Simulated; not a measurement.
# A breaking trace: CO along the axis, between Pt (111) faces with pyramids, part 6 of 6

Wanted: the geometry, energy and conductance at each step of a pull.

DFT PBE, plane waves, PAW; relaxation of a junction, electrodes held but for their tips (the session's first sound run).

So far, conductance of the junction (G₀): step 3 (the open system, displacement 0 Å) 0.133; step 5 (displacement 0.3 Å) 0.0518; step 7 (displacement 0.6 Å) 0.0210; step 9 (displacement 0.9 Å) 0.00922; step 11 (displacement 1.3 Å) 0.00318.

### 14. The open system, displacement 1.8 Å

This step: DFT PBE, plane waves, PAW; transmission of a junction between electrodes.

The transmission is computed for this geometry in the same way.

File input.yaml:

```yaml
crystal:
  lattice:
    - [8.4216417639, 0.0, 0.0]
    - [4.210820882, 7.2933557091, 0.0]
    - [0.0, 0.0, 27.2936338385]
  atoms:
    - { symbol: Pt, position: [0.722222222, 0.722222222, 0.0] }
    - { symbol: Pt, position: [0.722222222, 0.055555556, 0.0] }
    - { symbol: Pt, position: [0.722222222, 0.388888889, 0.0] }
    - { symbol: Pt, position: [0.055555556, 0.722222222, 0.0] }
    - { symbol: Pt, position: [0.0555555557, 0.0555555557, 0.0] }
    - { symbol: Pt, position: [0.0555555557, 0.3888888887, 0.0] }
    - { symbol: Pt, position: [0.388888889, 0.722222222, 0.0] }
    - { symbol: Pt, position: [0.3888888887, 0.0555555557, 0.0] }
    - { symbol: Pt, position: [0.388888889, 0.388888889, 0.0] }
    - { symbol: Pt, position: [0.8333333333, 0.8333333333, 0.083978579] }
    - { symbol: Pt, position: [0.833333333, 0.166666667, 0.083978579] }
    - { symbol: Pt, position: [0.833333333, 0.5, 0.083978579] }
    - { symbol: Pt, position: [0.166666667, 0.833333333, 0.083978579] }
    - { symbol: Pt, position: [0.1666666667, 0.1666666667, 0.083978579] }
    - { symbol: Pt, position: [0.166666667, 0.5, 0.083978579] }
    - { symbol: Pt, position: [0.5, 0.833333333, 0.083978579] }
    - { symbol: Pt, position: [0.5, 0.166666667, 0.083978579] }
    - { symbol: Pt, position: [0.5, 0.5, 0.083978579] }
    - { symbol: Pt, position: [0.9444444443, 0.9444444443, 0.167957156] }
    - { symbol: Pt, position: [0.944444444, 0.277777778, 0.167957156] }
    - { symbol: Pt, position: [0.9444444443, 0.6111111113, 0.167957156] }
    - { symbol: Pt, position: [0.277777778, 0.944444444, 0.167957156] }
    - { symbol: Pt, position: [0.277777778, 0.277777778, 0.167957156] }
    - { symbol: Pt, position: [0.277777778, 0.611111111, 0.167957156] }
    - { symbol: Pt, position: [0.6111111113, 0.9444444443, 0.167957156] }
    - { symbol: Pt, position: [0.611111111, 0.277777778, 0.167957156] }
    - { symbol: Pt, position: [0.611111111, 0.611111111, 0.167957156] }
    - { symbol: Pt, position: [0.3907899274, 0.3907899274, 0.2457313663] }
    - { symbol: Pt, position: [0.7184201453, 0.3907899274, 0.2457313663] }
    - { symbol: Pt, position: [0.3907899274, 0.7184201453, 0.2457313663] }
    - { symbol: Pt, position: [0.5, 0.5, 0.3230079624] }
    - { symbol: C, position: [0.5, 0.5, 0.3906860979] }
    - { symbol: O, position: [0.5, 0.5, 0.4331336798] }
    - { symbol: Pt, position: [0.5, 0.5, 0.5978378419] }
    - { symbol: Pt, position: [0.6119350579, 0.6119350579, 0.6706379448] }
    - { symbol: Pt, position: [0.2761298843, 0.6119350579, 0.6706379448] }
    - { symbol: Pt, position: [0.6119350579, 0.2761298843, 0.6706379448] }
    - { symbol: Pt, position: [0.388888889, 0.388888889, 0.748064264] }
    - { symbol: Pt, position: [0.388888889, 0.722222222, 0.748064264] }
    - { symbol: Pt, position: [0.3888888887, 0.0555555557, 0.748064264] }
    - { symbol: Pt, position: [0.722222222, 0.388888889, 0.748064264] }
    - { symbol: Pt, position: [0.722222222, 0.722222222, 0.748064264] }
    - { symbol: Pt, position: [0.722222222, 0.055555556, 0.748064264] }
    - { symbol: Pt, position: [0.0555555557, 0.3888888887, 0.748064264] }
    - { symbol: Pt, position: [0.055555556, 0.722222222, 0.748064264] }
    - { symbol: Pt, position: [0.0555555557, 0.0555555557, 0.748064264] }
    - { symbol: Pt, position: [0.5, 0.5, 0.832042844] }
    - { symbol: Pt, position: [0.5, 0.833333333, 0.832042844] }
    - { symbol: Pt, position: [0.5, 0.166666667, 0.832042844] }
    - { symbol: Pt, position: [0.833333333, 0.5, 0.832042844] }
    - { symbol: Pt, position: [0.8333333333, 0.8333333333, 0.832042844] }
    - { symbol: Pt, position: [0.833333333, 0.166666667, 0.832042844] }
    - { symbol: Pt, position: [0.166666667, 0.5, 0.832042844] }
    - { symbol: Pt, position: [0.166666667, 0.833333333, 0.832042844] }
    - { symbol: Pt, position: [0.1666666667, 0.1666666667, 0.832042844] }
    - { symbol: Pt, position: [0.611111111, 0.611111111, 0.916021421] }
    - { symbol: Pt, position: [0.6111111113, 0.9444444443, 0.916021421] }
    - { symbol: Pt, position: [0.611111111, 0.277777778, 0.916021421] }
    - { symbol: Pt, position: [0.9444444443, 0.6111111113, 0.916021421] }
    - { symbol: Pt, position: [0.9444444443, 0.9444444443, 0.916021421] }
    - { symbol: Pt, position: [0.944444444, 0.277777778, 0.916021421] }
    - { symbol: Pt, position: [0.277777778, 0.611111111, 0.916021421] }
    - { symbol: Pt, position: [0.277777778, 0.944444444, 0.916021421] }
    - { symbol: Pt, position: [0.277777778, 0.277777778, 0.916021421] }
kpoints:
  mp_grid: { grid: [4, 4, 1] }
scf:
  occupations: { method: fermi_dirac, width: 0.1 }
hamiltonian:
  xc: pbe
output:
  transmission:
    leads: [[55, 0]]
    e_range: [-0.42, 0.42]
    de: 0.035
    kmesh: [4, 4]
  write_potential: true
  write_density: true
  volumetric_format: npy
```

Command:

```sh
dft run input.yaml --threads 16 --pin off --max-ram 61440MiB --backend cuda --events-out ev --progress --plain --runs-dir out --max-vram 78GiB
```

Numbers of over 12 decimals in the logs are rounded to 6 here.

Log:

```text
[...]
Crystal: 64 atoms, lattice volume = 1676.430 Å³
Basis set: ecut = 420 eV, 32725 PW (Γ)
Bands: 676, of which v1, the nominal top of the filled ones, is band 563 counted from 1 (562 counted from 0)
Symmetry: 6 space group operations
[...]
k-points: 4 of 16 (time reversal used)
[...]
transmission: 184 of 184 steps passed
[...]
SCF converged after 12 iterations
[...]
--- Transmission ---
  basis      : 547 plane waves across, 46 finite elements along
  points     : 4, standing for a mesh of 4 x 4
  on the GPU : 4 of these points
[...]
filled         : 24.8 meV over the level at which it is neutral
    channels       : 1.606250e1 a spin
[...]
junction   : crystal 0 to crystal 0, -0.45 to 24.55 Å
    transmission   : 7.955728e-4 a spin
[...]
resistance     : 8.9717e0 Ω µm² beyond half of each lead's own
```

The job ended after 94 s (1 × NVIDIA GB200 with 16 threads of Arm Neoverse V2, shared host; peak memory 6.4 GiB).

Transmission, one spin against energy, zero at the Fermi level:

| energy (eV) | transmission, one spin |
| --- | --- |
| -0.420 | 9.3e-4 |
| -0.385 | 0.00103 |
| -0.350 | 0.00111 |
| -0.315 | 0.00125 |
| -0.280 | 0.00129 |
| -0.245 | 0.00145 |
| -0.210 | 0.00117 |
| -0.175 | 0.00106 |
| -0.140 | 9.3e-4 |
| -0.105 | 9.0e-4 |
| -0.070 | 0.00105 |
| -0.035 | 9.3e-4 |
| 0.000 | 8.0e-4 |
| 0.035 | 8.6e-4 |
| 0.070 | 9.1e-4 |
| 0.105 | 0.00105 |
| 0.140 | 0.00114 |
| 0.175 | 0.00122 |
| 0.210 | 0.00122 |
| 0.245 | 0.00122 |
| 0.280 | 0.00128 |
| 0.315 | 0.00130 |
| 0.350 | 0.00128 |
| 0.385 | 0.00127 |
| 0.420 | 0.00126 |

The conductance is 8.8e-4 G₀. The conductance is 0.28 times that of the last run that gave one. The lead's Hamiltonian steps by 62.6 meV, which the program calls too much for a lead. The largest term of the program's error estimate is 983 %, from band edges of the leads and from resonances.

### 15. Comparing the runs

Times are for 1 × NVIDIA GB200 with 16 threads of Arm Neoverse V2, shared host. The series side by side:

| no. | displacement (Å) | conductance at 300 K (G₀) | time | memory (GiB) |
| --- | --- | --- | --- | --- |
| 1 | 0 | 0.1327 | 1.7 min | 6.4 |
| 2 | 0.3 | 0.05179 | 2 min | 6.3 |
| 3 | 0.6 | 0.02103 | 2.1 min | 6.6 |
| 4 | 0.9 | 0.009222 | 2.3 min | 6.5 |
| 5 | 1.3 | 0.003184 | 1.7 min | 6.3 |
| 6 | 1.8 | 8.84e-4 | 94 s | 6.4 |

The runs together. Table of transmission by energy, zero at the Fermi level:

| energy (eV) | 0 | 0.3 | 0.6 | 0.9 | 1.3 | 1.8 |
| --- | --- | --- | --- | --- | --- | --- |
| -0.420 | 0.205 | 0.0724 | 0.0278 | 0.0113 | 0.00365 | 9.3e-4 |
| -0.385 | 0.206 | 0.0767 | 0.0303 | 0.0126 | 0.00407 | 0.00103 |
| -0.350 | 0.287 | 0.101 | 0.0378 | 0.0149 | 0.00459 | 0.00111 |
| -0.315 | 0.295 | 0.111 | 0.0422 | 0.0168 | 0.00520 | 0.00125 |
| -0.280 | 0.282 | 0.110 | 0.0422 | 0.0170 | 0.00534 | 0.00129 |
| -0.245 | 0.295 | 0.115 | 0.0450 | 0.0184 | 0.00588 | 0.00145 |
| -0.210 | 0.262 | 0.0982 | 0.0376 | 0.0152 | 0.00478 | 0.00117 |
| -0.175 | 0.238 | 0.0892 | 0.0340 | 0.0138 | 0.00434 | 0.00106 |
| -0.140 | 0.231 | 0.0832 | 0.0311 | 0.0124 | 0.00386 | 9.3e-4 |
| -0.105 | 0.213 | 0.0752 | 0.0282 | 0.0114 | 0.00364 | 9.0e-4 |
| -0.070 | 0.235 | 0.0870 | 0.0331 | 0.0134 | 0.00424 | 0.00105 |
| -0.035 | 0.178 | 0.0657 | 0.0259 | 0.0109 | 0.00360 | 9.3e-4 |
| 0.000 | 0.119 | 0.0433 | 0.0180 | 0.00806 | 0.00284 | 8.0e-4 |
| 0.035 | 0.0895 | 0.0425 | 0.0193 | 0.00869 | 0.00308 | 8.6e-4 |
| 0.070 | 0.0721 | 0.0334 | 0.0160 | 0.00784 | 0.00301 | 9.1e-4 |
| 0.105 | 0.0687 | 0.0343 | 0.0172 | 0.00863 | 0.0034 | 0.00105 |
| 0.140 | 0.0704 | 0.0360 | 0.0182 | 0.00923 | 0.00367 | 0.00114 |
| 0.175 | 0.0727 | 0.0374 | 0.0191 | 0.00970 | 0.00389 | 0.00122 |
| 0.210 | 0.0757 | 0.0383 | 0.0193 | 0.00973 | 0.00388 | 0.00122 |
| 0.245 | 0.0709 | 0.0368 | 0.0188 | 0.00960 | 0.00387 | 0.00122 |
| 0.280 | 0.0706 | 0.0370 | 0.0191 | 0.00986 | 0.00402 | 0.00128 |
| 0.315 | 0.0679 | 0.0361 | 0.0189 | 0.00983 | 0.00405 | 0.00130 |
| 0.350 | 0.0645 | 0.0344 | 0.0181 | 0.00949 | 0.00394 | 0.00128 |
| 0.385 | 0.0629 | 0.0336 | 0.0177 | 0.00932 | 0.00388 | 0.00127 |
| 0.420 | 0.0615 | 0.0329 | 0.0175 | 0.0092 | 0.00385 | 0.00126 |

### 16. Summary of results

```
conductance at 0 Å                                              : 0.133 G₀
conductance at 0.3 Å                                            : 0.0518 G₀
conductance at 0.6 Å                                            : 0.0210 G₀
conductance at 0.9 Å                                            : 0.00922 G₀
conductance at 1.3 Å                                            : 0.00318 G₀
conductance at 1.8 Å                                            : 8.8e-4 G₀
largest mean force between two steps, from the relaxed energies : 0.21 nN
```

Along the trace the conductance goes from 0.133 G₀ to 8.8e-4 G₀. The mean force, from the relaxations' energies at zero smearing, peaks at 0.21 nN between 0 and 0.3 Å and falls to 0.03 nN by the last step, so the contact gives way after its peak and the current then tunnels. From the first step to the last, the distance that grows most is that between a tip atom and the bridge, from 2.62 to 4.50 Å. The largest force falls in the first interval, so the trace may begin past the contact's plateau. Only 10 atoms are free, and every relaxation keeps 6 symmetry operations or more, which bars some slips and sideways moves. On the relaxations' thin mesh such forces are good to some tenths of a nN. Each step is relaxed from the one before without thermal motion; a real trace also samples thermal rearrangements. Transport is coherent and elastic here: the atoms are frozen, so scattering by vibrations plays no part. The free region is short: held atoms still bear up to 1.2 eV/Å after a relaxation. Spin-orbit coupling is left out, which matters for the bands of heavy atoms. In 6 runs the program finds the step of the lead's Hamiltonian too large, so longer leads may change the transmission. One term of the program's error estimate for a conductance, of a junction or of the perfect wire, reaches 983 % in this session. A junction with open d shells ran without spin, and none was tried there; atoms at the junction may want a moment.

[Logs are printed without paths, hosts, clocks, repeated set-up lines and the standing remarks that a program may print on its own settings, such as how far it seeks lower states.]

[Hosts, paths, dates, database ids (printed as entryN), source tags and the programs' standing remarks are cut or masked in the printed files.]
